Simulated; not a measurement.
Consider 1 ML Cr on Ir(111), hcp site, 3 substrate layers, relaxed.

The cell holds 4 atoms: 3 Ir and 1 Cr. Its edges and angles: a = 2.709 Å, b = 2.709 Å, c = 20.544 Å, α = 90.0°, β = 90.0°, γ = 120.0°. Relaxed from a cell built as: pseudomorphic film on a typed substrate lattice, hard-sphere layer spacings, unrelaxed, 14 A of vacuum. Vacuum lies along c.

```xyz
4
Lattice="2.7091 0.0000 0.0000 -1.3545 2.3461 0.0000 0.0000 0.0000 20.5439" Properties=species:S:1:pos:R:3
Ir    0.0000    0.0000    7.0137
Ir    1.3545    0.7820    9.1900
Ir    0.0000    1.5641   11.4331
Cr    1.3545    0.7820   13.5430
```

Level of theory: r²SCAN; plane-wave spin-polarised DFT, collinear, PAW, self-consistent single point; PAW set soft_1. Run with cutoff 500 eV, 16×16×1 k-mesh, Fermi-Dirac occupations, smearing width 0.1 eV, r2SCAN, initial order ferro +, supercell matrix ([1, 0, 0], [0, 1, 0], [0, 0, 1]), start orbitals atoms, PAW set soft 1, starting moments 0 0 0 2.5 μB. The run is spin-polarised. Functional: r²SCAN.

**Question.** What does the calculation give for the site moment?

The site moments add up to 2.80 μB, near the cell's 3.27 μB; the rest lies between the atoms. Of the site moment by atom, the largest in size is 3.22 μB, on Cr4.

Site moment by atom:

```
atom  site moment (μB)
 Ir1             -0.10
 Ir2             -0.16
 Ir3             -0.16
 Cr4              3.22
```

[Logs and program files are shortened in this print: banners, set-up blocks, solver, clock and traceback lines can be left out without a mark of their own.]

Run time: 85 s on 4 threads of AMD EPYC 7R43 (Zen 3), shared host (SCF, r2SCAN, spin-polarised, CrIr3, 4 atoms, k-mesh 16×16×1, cutoff 500 eV).

[Logs are printed without paths, hosts, clocks, repeated set-up lines and the standing remarks that a program may print on its own settings, such as how far it seeks lower states.]

[Hosts, paths, dates, database ids (printed as entryN), source tags and the programs' standing remarks are cut or masked in the printed files.]

[Where a cell is said to come from a database of computed structures, the database is the Materials Project.]
